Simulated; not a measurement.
Entries from a set of simulations; values are calculated unless marked as measured.

### F-SiC-H chair monolayer in a perpendicular field

The cell holds 4 atoms: 1 H, 1 C, 1 Si and 1 F. Its edges and angles: a = 3.115 Å, b = 3.115 Å, c = 21.265 Å, α = 90.0°, β = 90.0°, γ = 120.0°. Vacuum lies along c.

- method: plane-wave DFT, PBE-D3(BJ), built-in PAW (and 10 further levels or steps)
- program: unnamed code
- settings of one run: cutoff 420 eV, 18×18×1 k-mesh, smearing width 0.05 eV, 1 layers, stack F-SiC-H chair monolayer
- cost: 18 runs, 5.4 min in all on 2 threads of Arm Neoverse V2, shared host (the runs of this entry)
- notes: The program’s warnings: xc potential rough in thin density. Across the functionals the thickness runs from 3.14 to 3.25 Å; those runs use a coarser k-mesh, so they are to be compared with each other. Semilocal functionals give gaps that are too small, and excitons are not included.
- gap without field: 3.50 eV
- ionisation energy, upper face: 8.60 eV
- electron affinity, upper face: 5.10 eV
- step between the vacuum levels: 4.29 eV
- equivalent conductor thickness, atoms held: 3.23 Å
- equivalent conductor thickness, atoms relaxed: 3.45 Å
- equivalent conductor thickness, LDA: 3.25 Å
- equivalent conductor thickness, PBE: 3.23 Å
- equivalent conductor thickness, r2SCAN: 3.17 Å
- equivalent conductor thickness, HSE06: 3.14 Å

The induced dipole equals that of a perfect conductor 3.23 Å thick, while the outer atoms lie 3.27 Å apart; an out-of-plane ε follows only once a thickness t is chosen, by 1 − 1/ε = 3.23 Å / t. The two faces differ: the vacuum level above lies 4.29 eV higher than the one below.

[Hosts, paths, dates, database ids (printed as entryN), source tags and the programs' standing remarks are cut or masked in the printed files.]

[Maps of the electrostatic potential energy from the program leave out the sawtooth potential of an applied field or a dipole correction, so their vacuum need not be flat; planar profiles and work functions include it.]
